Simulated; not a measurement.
## Simulated STM of SO2 on Al(111), bridge site

Aim: Tersoff-Hamann images and vacuum spectra of SO2 on Al(111), bridge site.

Program: an electronic-structure code. Level of theory: plane-wave DFT, PBE-D3(BJ), built-in PAW, in the first sound run; inputs show where later runs differ. Results are calculated unless marked as measured.

## (1) The structure

The cell holds 30 atoms: 27 Al, 1 S and 2 O. Its edges and angles: a = 8.591 Å, b = 8.591 Å, c = 23.867 Å, α = 90.0°, β = 90.0°, γ = 60.0°. Vacuum lies along c.

## (2) Relaxing the slab

The structure is relaxed first, because levels and dipoles at a surface follow the positions of the outer atoms.

input.yaml reads:

```yaml
crystal:
  lattice:
    - [8.5913473914, 0.0, 0.0]
    - [4.2956736957, 7.4403250937, 0.0]
    - [0.0, 0.0, 23.8670731804]
  atoms:
    - { symbol: Al, position: [0.11111111, 0.11111111, 0.3561391854] }
    - { symbol: Al, position: [0.11111111, 0.44444444, 0.3561391854] }
    - { symbol: Al, position: [0.11111111, 0.77777778, 0.3561391854] }
    - { symbol: Al, position: [0.44444444, 0.11111111, 0.3561391854] }
    - { symbol: Al, position: [0.44444444, 0.44444444, 0.3561391854] }
    - { symbol: Al, position: [0.44444444, 0.77777778, 0.3561391854] }
    - { symbol: Al, position: [0.77777778, 0.11111111, 0.3561391854] }
    - { symbol: Al, position: [0.77777778, 0.44444444, 0.3561391854] }
    - { symbol: Al, position: [0.77777778, 0.77777778, 0.3561391854] }
    - { symbol: Al, position: [0.22222222, 0.22222222, 0.4541096643] }
    - { symbol: Al, position: [0.22222222, 0.55555556, 0.4541096643] }
    - { symbol: Al, position: [0.22222222, 0.88888889, 0.4541096643] }
    - { symbol: Al, position: [0.55555556, 0.22222222, 0.4541096643] }
    - { symbol: Al, position: [0.55555556, 0.55555556, 0.4541096643] }
    - { symbol: Al, position: [0.55555556, 0.88888889, 0.4541096643] }
    - { symbol: Al, position: [0.88888889, 0.22222222, 0.4541096643] }
    - { symbol: Al, position: [0.88888889, 0.55555556, 0.4541096643] }
    - { symbol: Al, position: [0.88888889, 0.88888889, 0.4541096643] }
    - { symbol: Al, position: [0.0, 0.0, 0.5520801433] }
    - { symbol: Al, position: [0.0, 0.33333333, 0.5520801433] }
    - { symbol: Al, position: [0.0, 0.66666667, 0.5520801433] }
    - { symbol: Al, position: [0.33333333, 0.0, 0.5520801433] }
    - { symbol: Al, position: [0.33333333, 0.33333333, 0.5520801433] }
    - { symbol: Al, position: [0.33333333, 0.66666667, 0.5520801433] }
    - { symbol: Al, position: [0.66666667, 0.0, 0.5520801433] }
    - { symbol: Al, position: [0.66666667, 0.33333333, 0.5520801433] }
    - { symbol: Al, position: [0.66666667, 0.66666667, 0.5520801433] }
    - { symbol: S, position: [0.1666666667, 0.0, 0.6128332984] }
    - { symbol: O, position: [0.3383575869, 0.9116532523, 0.6438608146] }
    - { symbol: O, position: [0.9949757465, 0.0883467477, 0.6438608146] }
kpoints:
  mp_grid: { grid: [4, 4, 1] }
hamiltonian:
  xc: pbe
  dispersion: d3bj
scf:
  occupations: { method: fermi_dirac, width: 0.1 }
  convergence: { dr2_threshold: 1.0e-08 }
efield:
  axis: 3
  dipole_correction: true
  ramp_position: 0.97
  ramp_width: 0.06
relax:
  f_tol: 0.015
  max_steps: 90
  constraints: [{ sites: [0, 1, 2, 3, 4, 5, 6, 7, 8] }]
output:
  write_potential: true
  write_density: true
  volumetric_format: npy
```

Run with:

```sh
> dft run input.yaml --threads 4 --pin off --max-ram 6144MiB --backend cpu --events-out ev --progress --plain --runs-dir out
```

Numbers of over 12 decimals in the logs are rounded to 6 here.

Output:

```text
Engine: dft, aarch64-unknown-linux-gnu
Pseudopotentials: kind: paw
Pseudopotential: Al, paw, valence charge 3, recommended cutoff 420 eV (normal), Al.paw
Pseudopotential: S, paw, valence charge 6, recommended cutoff 420 eV (normal), S.paw
Pseudopotential: O, paw, valence charge 6, recommended cutoff 420 eV (normal), O.paw
Functional definition: PBE
  parameter kappa = 0.804
  parameter beta = 0.066725
  exchange = pbe_x(kappa = kappa, mu = beta*pi^2/3)
  correlation = pbe_c(beta = beta)
Crystal: 30 atoms, lattice volume = 1525.641 Å³
Basis set: ecut = 420 eV, 29773 PW (Γ), exchange–correlation on 120×120×320 points (8 copies of the dense FFT grid, shifted against one another)
Bands: 80, of which v1, the nominal top of the filled ones, is band 50 counted from 1 (49 counted from 0)
Symmetry: 1 space group operations
Space group: P1 (ITA 1), of the structure as read, at distance tolerance 1.2e-4 Å
k-points: 10 of 16 (time reversal used)
Non-local potential: Al, projectors of the file, l = 0: 2, l = 1: 2, l = 2: 1
Non-local potential: S, projectors of the file, l = 0: 2, l = 1: 2, l = 2: 2
Non-local potential: O, projectors of the file, l = 0: 2, l = 1: 2, l = 2: 1
PAW form: soft (Blöchl's): semilocal exchange-correlation on the pseudo side does not see the compensation charge
PAW one-centre angular grid: Al, 110 points (default); XC on 64 Gauss nodes
PAW one-centre angular grid: S, 110 points (default); XC on 64 Gauss nodes
PAW one-centre angular grid: O, 110 points (default); XC on 64 Gauss nodes
Initial density: superposition of atomic densities (neutral atoms: chi_scale 0, normalization atom), corrected by the library's trained network
Initial wavefunctions: pseudopotential atomic-orbital guess
Functional: x = pbe(κ = 0.804, μ = 0.219515), c = pbe(β = 0.066725)
SCF iter   1: F=—  HF=-16545.513676 eV  |F-HF|=—  |Δ(HF+E_count)|=         —  Δρ=2.40e-3  dr2=6.06e-1  ethr=1.77e-3  p=-0.313 e·Å  D=-3.71e-2 V/Å  ΔV_dip=0.89 eV  dr2_dipole=4.89e-2  V_vac-E_F(+/−)=4.85/3.96 eV  ⟨swp⟩=11.7  Hψ=5335  notcnv=0  defer=15
efield: sawtooth ramp at fractional position 0.9700 (set: `efield.ramp_position`, or a place that a band, a saddle search or an elastic batch's reference lends), width 0.0600; the density the first Hamiltonian is built on has a dipole p = -0.313 e·Å; the dipole correction subtracts the counter field D = -3.71e-2 V/Å, which shifts the + side's vacuum level by +0.89 eV against the − side's; the planar-averaged density in the ramp window peaks in size at 8.6e-6 e/Å³
preconditioner: auto → LDOS  [metal: Δε(μ)=0.036 eV  Ē_g=6.687 eV  σ=0.100 eV  W_gap=0.09  n_scr=138 (ndim 8)  ℏωp=9.3 eV  f_vac=0.578  D(μ)=11.15/eV (n_scr^D=38)  β→1.0]
SCF iter   2: F=—  HF=-16545.460385 eV  |F-HF|=—  |Δ(HF+E_count)|=   5.33e-2  Δρ=1.24e-3  dr2=9.77e-2  ethr=6.12e-4  p=-0.261 e·Å  D=-3.10e-2 V/Å  ΔV_dip=0.74 eV  dr2_dipole=1.31e-2  V_vac-E_F(+/−)=4.67/3.93 eV  ⟨swp⟩=4.0  Hψ=1507  notcnv=0  defer=38
SCF iter   3: F=—  HF=-16545.453438 eV  |F-HF|=—  |Δ(HF+E_count)|=   6.95e-3  Δρ=2.90e-4  dr2=3.57e-3  ethr=9.87e-5  p=-0.278 e·Å  D=-3.29e-2 V/Å  ΔV_dip=0.79 eV  dr2_dipole=1.52e-4  V_vac-E_F(+/−)=4.72/3.93 eV  ⟨swp⟩=2.1  Hψ=1324  notcnv=0  defer=38
SCF iter   4: F=—  HF=-16545.453425 eV  |F-HF|=—  |Δ(HF+E_count)|=   1.33e-5  Δρ=1.45e-4  dr2=3.30e-4  ethr=3.60e-6  p=-0.278 e·Å  D=-3.30e-2 V/Å  ΔV_dip=0.79 eV  dr2_dipole=3.56e-6  V_vac-E_F(+/−)=4.70/3.91 eV  ⟨swp⟩=2.2  Hψ=1274  notcnv=0  defer=38
SCF iter   5: F=—  HF=-16545.453416 eV  |F-HF|=—  |Δ(HF+E_count)|=   9.24e-6  Δρ=3.08e-5  dr2=1.64e-5  ethr=3.33e-7  p=-0.279 e·Å  D=-3.31e-2 V/Å  ΔV_dip=0.79 eV  dr2_dipole=7.49e-7  V_vac-E_F(+/−)=4.70/3.91 eV  ⟨swp⟩=2.0  Hψ=1309  notcnv=0  defer=38
SCF iter   6: F=—  HF=-16545.453382 eV  |F-HF|=—  |Δ(HF+E_count)|=   3.40e-5  Δρ=9.21e-6  dr2=1.76e-6  ethr=1.65e-8  p=-0.279 e·Å  D=-3.31e-2 V/Å  ΔV_dip=0.79 eV  dr2_dipole=3.56e-9  V_vac-E_F(+/−)=4.70/3.91 eV  ⟨swp⟩=2.5  Hψ=1402  notcnv=0  defer=38
SCF iter   7: F=—  HF=-16545.453220 eV  |F-HF|=—  |Δ(HF+E_count)|=   1.62e-4  Δρ=2.14e-6  dr2=1.52e-7  ethr=1.78e-9  p=-0.279 e·Å  D=-3.31e-2 V/Å  ΔV_dip=0.79 eV  dr2_dipole=4.41e-10  V_vac-E_F(+/−)=4.70/3.91 eV  ⟨swp⟩=2.1  Hψ=1313  notcnv=0  defer=37
SCF iter   8: F=—  HF=-16545.453220 eV  |F-HF|=—  |Δ(HF+E_count)|=   2.55e-7  Δρ=6.43e-7  dr2=1.07e-8  ethr=1.53e-10  p=-0.279 e·Å  D=-3.31e-2 V/Å  ΔV_dip=0.79 eV  dr2_dipole=2.07e-10  V_vac-E_F(+/−)=4.70/3.91 eV  ⟨swp⟩=2.1  Hψ=1282  notcnv=0  defer=37
SCF iter   9: F=-16545.453220 eV  HF=-16545.453220 eV  |F-HF|=1.10e-8  |Δ(HF+E_count)|=   5.78e-8  Δρ=1.77e-7  dr2=7.59e-10  ethr=1.01e-11  p=-0.279 e·Å  D=-3.31e-2 V/Å  ΔV_dip=0.79 eV  dr2_dipole=7.37e-15  V_vac-E_F(+/−)=4.70/3.91 eV  ⟨swp⟩=10.0  Hψ=5347  notcnv=0
SCF 1 converged in 9 iterations: F = -16545.453220 eV  dr2 = 7.59e-10
  greatest PAW one-centre occupation: 0.884 electrons in one spin orbital (limit 2), on the O atom at site 28 (counted from 0), in its partial waves of l = 0
relax step   1: F+E_penalty+E_count = -16545.45322022 eV  Δ(F+E_penalty+E_count) = +0.000e0 eV  max|allowed force component| = 3.827e0 eV/Å  Δτ_max = 0.0000 Å  (9 SCF iters, accepted)
Initial density: handed on by an earlier stage of this run
Initial wavefunctions: those handed on with the density
iter 1 solved again at ethr=1.12e-3 eV; its pass at ethr=3.10e-3 eV (dr2=1.11e0 eV) is discarded
SCF iter   1: F=—  HF=-16547.229240 eV  |F-HF|=—  |Δ(HF+E_count)|=         —  Δρ=5.49e-3  dr2=1.11e0  ethr=1.12e-3  p=-0.279 e·Å  D=-3.31e-2 V/Å  ΔV_dip=0.79 eV  dr2_dipole=3.38e-2  V_vac-E_F(+/−)=4.75/3.96 eV  ⟨swp⟩=1.0  Hψ=3691  notcnv=0  defer=45
efield: sawtooth ramp at fractional position 0.9700 (set: `efield.ramp_position`, or a place that a band, a saddle search or an elastic batch's reference lends), width 0.0600; the density the first Hamiltonian is built on has a dipole p = -0.279 e·Å; the dipole correction subtracts the counter field D = -3.31e-2 V/Å, which shifts the + side's vacuum level by +0.79 eV against the − side's; the planar-averaged density in the ramp window peaks in size at 1.8e-7 e/Å³
preconditioner: auto → LDOS  [metal: Δε(μ)=0.042 eV  Ē_g=6.671 eV  σ=0.100 eV  W_gap=0.11  n_scr=138 (ndim 8)  ℏωp=9.3 eV  f_vac=0.583  D(μ)=10.20/eV (n_scr^D=38)  β→1.0]
SCF iter   2: F=—  HF=-16547.109111 eV  |F-HF|=—  |Δ(HF+E_count)|=   1.20e-1  Δρ=3.00e-3  dr2=3.74e-1  ethr=1.12e-3  p=-0.389 e·Å  D=-4.62e-2 V/Å  ΔV_dip=1.10 eV  dr2_dipole=1.67e-3  V_vac-E_F(+/−)=5.04/3.94 eV  ⟨swp⟩=3.3  Hψ=1617  notcnv=0  defer=45
[...]
SCF iter   2: F=—  HF=-16548.953894 eV  |F-HF|=—  |Δ(HF+E_count)|=   1.25e-4  Δρ=1.63e-5  dr2=5.85e-6  ethr=3.42e-8  p=-0.446 e·Å  D=-5.28e-2 V/Å  ΔV_dip=1.26 eV  dr2_dipole=1.00e-7  V_vac-E_F(+/−)=5.21/3.95 eV  ⟨swp⟩=2.0  Hψ=1423  notcnv=0  defer=42
SCF iter   3: F=—  HF=-16548.953739 eV  |F-HF|=—  |Δ(HF+E_count)|=   1.55e-4  Δρ=4.61e-6  dr2=5.73e-7  ethr=5.90e-9  p=-0.446 e·Å  D=-5.28e-2 V/Å  ΔV_dip=1.26 eV  dr2_dipole=4.01e-9  V_vac-E_F(+/−)=5.21/3.95 eV  ⟨swp⟩=2.0  Hψ=1262  notcnv=0  defer=42
SCF iter   4: F=—  HF=-16548.953739 eV  |F-HF|=—  |Δ(HF+E_count)|=   2.87e-8  Δρ=8.98e-7  dr2=1.93e-8  ethr=5.79e-10  p=-0.446 e·Å  D=-5.28e-2 V/Å  ΔV_dip=1.26 eV  dr2_dipole=2.34e-10  V_vac-E_F(+/−)=5.21/3.95 eV  ⟨swp⟩=3.0  Hψ=1379  notcnv=0  defer=42
SCF iter   5: F=-16548.953739 eV  HF=-16548.953739 eV  |F-HF|=1.11e-8  |Δ(HF+E_count)|=   3.73e-8  Δρ=2.40e-7  dr2=1.03e-9  ethr=1.01e-11  p=-0.446 e·Å  D=-5.28e-2 V/Å  ΔV_dip=1.26 eV  dr2_dipole=2.27e-12  V_vac-E_F(+/−)=5.21/3.95 eV  ⟨swp⟩=10.0  Hψ=5294  notcnv=0
SCF 20 converged in 5 iterations: F = -16548.953739 eV  dr2 = 1.03e-9
relax step  20: F+E_penalty+E_count = -16548.95373910 eV  Δ(F+E_penalty+E_count) = -2.162e-5 eV  max|allowed force component| = 3.098e-3 eV/Å  Δτ_max = 0.0020 Å  (5 SCF iters, accepted)
NSCF: frozen V_eff on 10 k-points
the band table was solved once a step of the walk had ended and its energy, with any forces and stress, was formed, with the checks that follow a solve (5179 applications of the Hamiltonian). They found nothing against the state; the energy, forces and stress were not computed again (output.eigenvalues in the input reference)
WARN: The output density's exchange-correlation potential varies sharply where the density is thin. Do not read a vacuum level from v_tot or v_xc, or from such a field of the output density. On a cell that repeats whose density bears no net charge and no dipole along the vacuum's axis use v_es (v_loc + v_h of the components); under efield.dipole_correction with no amplitude use v_es + v_field, which holds any externa [...]
SCF converged after 5 iterations
Free energy (F): -16548.953739 eV
Harris-Foulkes:  -16548.953739 eV  (|F-HF|=1.11e-8)
Internal energy: -16548.581225 eV  (E = F + TS)
E sigma→0 (E₀):  -16548.767482 eV
Entropy (-TS):   -0.372514 eV (-12.417 meV/atom)
Fermi energy:    -0.609527 eV
Dipole field:    D = -0.052844 V/Å  (p = -0.445536 e·Å, saw-weighted, corrected)
Work function:   Φ+ = 5.2120 eV   Φ− = 3.9508 eV
Levels:          The Fermi level and band energies are counted from a zero that moves with the ramp; work functions are not
--- Per-component energies (eV) ---
  E_band       = -572.775546
  E_kinetic    = 1055.328739
  E_local      = -24421.810052  (includes V_loc(G=0)·N_el)
  E_nonlocal   = 407.316826
  E_hartree    = 11800.997516
  E_xc         = -1303.255793
  E_vxc        = -1038.247434  (∫ρ·V_xc dr)
  E_paw        = -13534.669021  (= ΣΔE_a)
  E_vpaw       = -175.669417  (= ΣTr[D̂ρ^β])
  E_aug_tail   = 0.004754  (compensation charges beyond the density's cutoff)
  E_efield     = 0.011772  (sawtooth field / dipole correction)
  E_vefield    = -1.693866  (∫n·V_field dr)
  E_ewald      = 9454.174061
  E_disp       = -6.680028  (pairwise vdW)
  E_smearing   = -0.372514  (= −TS)
  E_closure    = -0.000000  (closes the sum)
  Σ components = -16548.953739   (vs F -16548.953739, Δ=0.00e0)
--- Forces (eV/Å), atoms counted from 1 ---
  atom   1  Al     0.00000320    -0.00305156     0.12535092
  atom   2  Al    -0.01251672    -0.00950901    -0.01397156
  atom   3  Al     0.02183557    -0.00134395     0.01505113
  atom   4  Al    -0.03763386     0.02958728     0.01949149
  atom   5  Al     0.00002373     0.00662786    -0.07208598
  atom   6  Al    -0.02176934    -0.00136814     0.01504603
  atom   7  Al     0.03772068     0.02960665     0.01945311
  atom   8  Al     0.01256369    -0.00947883    -0.01399511
  atom   9  Al     0.00001882    -0.04156667    -0.09308495
  atom  10  Al    -0.00023368     0.00012376     0.00023048
  atom  11  Al     0.00005497    -0.00003068    -0.00007853
  atom  12  Al    -0.00001057    -0.00006464    -0.00026204
  atom  13  Al     0.00004121     0.00037123    -0.00002996
  atom  14  Al    -0.00005478    -0.00009307    -0.00007604
  atom  15  Al     0.00019920    -0.00021146    -0.00016227
  atom  16  Al     0.00016675    -0.00003273     0.00024841
  atom  17  Al     0.00001707    -0.00006935    -0.00060707
  atom  18  Al    -0.00028146    -0.00027148    -0.00036683
  atom  19  Al     0.00031918     0.00006314    -0.00064377
  atom  20  Al    -0.00012970     0.00064579    -0.00044007
  atom  21  Al     0.00020684     0.00020833     0.00001913
  atom  22  Al    -0.00040239     0.00009547    -0.00103755
  atom  23  Al    -0.00028837     0.00013842    -0.00015360
  atom  24  Al    -0.00007799     0.00023133     0.00009634
  atom  25  Al    -0.00012970    -0.00029841     0.00068085
  atom  26  Al     0.00014582     0.00012967    -0.00038148
  atom  27  Al    -0.00025315    -0.00000587     0.00012283
  atom  28  S      0.00039797    -0.00010159     0.00309805
  atom  29  O     -0.00002159    -0.00056791    -0.00089171
  atom  30  O      0.00010273     0.00023587    -0.00061893
  max |Σ_I F_I| component: 1.41e-5 eV/Å
--- Band table (eV; the first three rows and the last of 10) ---
  k-point 0: bands = [... 46 lower, -1.2292, -1.2171, -1.0990, -0.9031, -0.7723, -0.7529, -0.7389, -0.5544, ... 26 higher]
  k-point 1: bands = [... 46 lower, -1.3895, -1.3195, -0.9712, -0.6404, -0.4969, -0.2816, -0.2013, -0.0798, ... 26 higher]
  k-point 2: bands = [... 46 lower, -1.0973, -1.0910, -0.9494, -0.5538, -0.5009, -0.4168, 0.4685, 0.5254, ... 26 higher]
  k-point 9: bands = [... 46 lower, -1.1445, -1.0532, -0.8650, -0.7054, -0.4492, -0.3436, 0.4641, 0.5599, ... 26 higher]
--- Relaxed structure (20 steps of the walk, 20 accepted, 0 SCFs on fresh bases) ---
  F+E_penalty+E_count = -16548.95373910 eV   max|allowed force component| = 3.098e-3 eV/Å
  atoms:
    - { symbol: Al, position: [0.11111111, 0.111111, 0.356139] }
    - { symbol: Al, position: [0.111111, 0.444444, 0.356139] }
    - { symbol: Al, position: [0.111111, 0.77777778, 0.356139] }
    - { symbol: Al, position: [0.44444444, 0.111111, 0.356139] }
    - { symbol: Al, position: [0.44444444, 0.444444, 0.356139] }
    - { symbol: Al, position: [0.44444444, 0.77777778, 0.356139] }
    - { symbol: Al, position: [0.777778, 0.111111, 0.356139] }
    - { symbol: Al, position: [0.777778, 0.444444, 0.356139] }
    - { symbol: Al, position: [0.777778, 0.77777778, 0.356139] }
    - { symbol: Al, position: [0.218534, 0.223390, 0.455758] }
    - { symbol: Al, position: [0.221580, 0.555815, 0.450588] }
    - { symbol: Al, position: [0.221458, 0.890430, 0.455303] }
    - { symbol: Al, position: [0.555941, 0.221460, 0.450869] }
    - { symbol: Al, position: [0.555943, 0.555819, 0.450588] }
    - { symbol: Al, position: [0.557965, 0.888351, 0.450161] }
    - { symbol: Al, position: [0.891414, 0.223404, 0.455757] }
    - { symbol: Al, position: [0.887781, 0.557784, 0.450840] }
    - { symbol: Al, position: [0.887027, 0.888350, 0.450160] }
    - { symbol: Al, position: [-0.015786, -0.012325, 0.547903] }
    - { symbol: Al, position: [-0.013531, 0.360422, 0.552698] }
    - { symbol: Al, position: [0.00327615, 0.664858, 0.545923] }
    - { symbol: Al, position: [0.361454, -0.012325, 0.547915] }
    - { symbol: Al, position: [0.335358, 0.334676, 0.546072] }
    - { symbol: Al, position: [0.336036, 0.661282, 0.545764] }
    - { symbol: Al, position: [0.665699, 0.00195079, 0.546587] }
    - { symbol: Al, position: [0.663316, 0.334681, 0.546073] }
    - { symbol: Al, position: [0.665217, 0.664865, 0.545921] }
    - { symbol: S, position: [0.141014, 0.051262, 0.621227] }
    - { symbol: O, position: [0.179807, 0.973629, 0.678089] }
    - { symbol: O, position: [1.033316, 0.266659, 0.623667] }
```

Wall time 10 min (4 threads of Arm Neoverse V1, shared host); peak memory 3 GiB.

This run has no spin polarisation although its electron count is odd.

Relaxation path:

```csv
step,energy less that of the first step (eV),largest force component (eV/Å)
1,0.0000,3.8265
2,-1.5799,1.0635
3,-1.8687,0.6083
4,-2.0446,0.9822
5,-2.1938,1.3151
6,-2.3040,1.3464
7,-2.3877,1.2939
8,-2.4735,1.0306
9,-2.5964,0.8705
10,-2.7260,1.0154
11,-2.8648,0.7927
12,-3.1083,0.7302
13,-3.3299,0.9882
14,-3.4348,0.4449
15,-3.4873,0.1611
16,-3.4873,0.4269
17,-3.4985,0.1270
18,-3.5004,0.0437
19,-3.5005,0.0211
20,-3.5005,0.0031
```

The atoms that moved most (Å):

```csv
atom,dx,dy,dz,length
O30,1.095,1.327,-0.482,1.787
O29,-1.096,0.461,0.817,1.443
S28,0.000,0.381,0.200,0.431
Al19,-0.189,-0.092,-0.100,0.232
Al22,0.189,-0.092,-0.099,0.232
Al20,0.000,0.202,0.015,0.202
Al24,0.000,-0.040,-0.151,0.156
Al27,-0.020,-0.013,-0.147,0.149
```

Final coordinates:

```cif
data_structure
_symmetry_space_group_name_H-M 'P 1'
_symmetry_Int_Tables_number 1
_cell_length_a 8.5913
_cell_length_b 8.5913
_cell_length_c 23.8671
_cell_angle_alpha 90.000
_cell_angle_beta 90.000
_cell_angle_gamma 60.000
_cell_volume 1525.64
loop_
_atom_site_label
_atom_site_type_symbol
_atom_site_fract_x
_atom_site_fract_y
_atom_site_fract_z
_atom_site_occupancy
Al1 Al 0.11111 0.11111 0.35614 1
Al2 Al 0.11111 0.44444 0.35614 1
Al3 Al 0.11111 0.77778 0.35614 1
Al4 Al 0.44444 0.11111 0.35614 1
Al5 Al 0.44444 0.44444 0.35614 1
Al6 Al 0.44444 0.77778 0.35614 1
Al7 Al 0.77778 0.11111 0.35614 1
Al8 Al 0.77778 0.44444 0.35614 1
Al9 Al 0.77778 0.77778 0.35614 1
Al10 Al 0.21853 0.22339 0.45576 1
Al11 Al 0.22158 0.55582 0.45059 1
Al12 Al 0.22146 0.89043 0.45530 1
Al13 Al 0.55594 0.22146 0.45087 1
Al14 Al 0.55594 0.55582 0.45059 1
Al15 Al 0.55796 0.88835 0.45016 1
Al16 Al 0.89141 0.22340 0.45576 1
Al17 Al 0.88778 0.55778 0.45084 1
Al18 Al 0.88703 0.88835 0.45016 1
Al19 Al 0.98421 0.98767 0.54790 1
Al20 Al 0.98647 0.36042 0.55270 1
Al21 Al 0.00328 0.66486 0.54592 1
Al22 Al 0.36145 0.98768 0.54791 1
Al23 Al 0.33536 0.33468 0.54607 1
Al24 Al 0.33604 0.66128 0.54576 1
Al25 Al 0.66570 0.00195 0.54659 1
Al26 Al 0.66332 0.33468 0.54607 1
Al27 Al 0.66522 0.66487 0.54592 1
S28 S 0.14101 0.05126 0.62123 1
O29 O 0.17981 0.97363 0.67809 1
O30 O 0.03332 0.26666 0.62367 1
```

This step gave:

```yaml
energy_at_zero_smearing: -16548.7675 eV
work_function_upper_face: 5.212 eV
work_function_lower_face: 3.951 eV
dipole_along_the_normal: -0.4455 e·Å
step_between_the_vacuum_levels: 1.261 eV
```

The relaxation took 20 steps and lowered the energy by 3.5 eV; the largest force on the free atoms ends at 0.0031 eV/Å.

The work function of the upper face is 5.21 eV.

(Part 1 of 3 ends here.)

[Logs are printed without paths, hosts, clocks, repeated set-up lines and the standing remarks that a program may print on its own settings, such as how far it seeks lower states.]

[Hosts, paths, dates, database ids (printed as entryN), source tags and the programs' standing remarks are cut or masked in the printed files.]
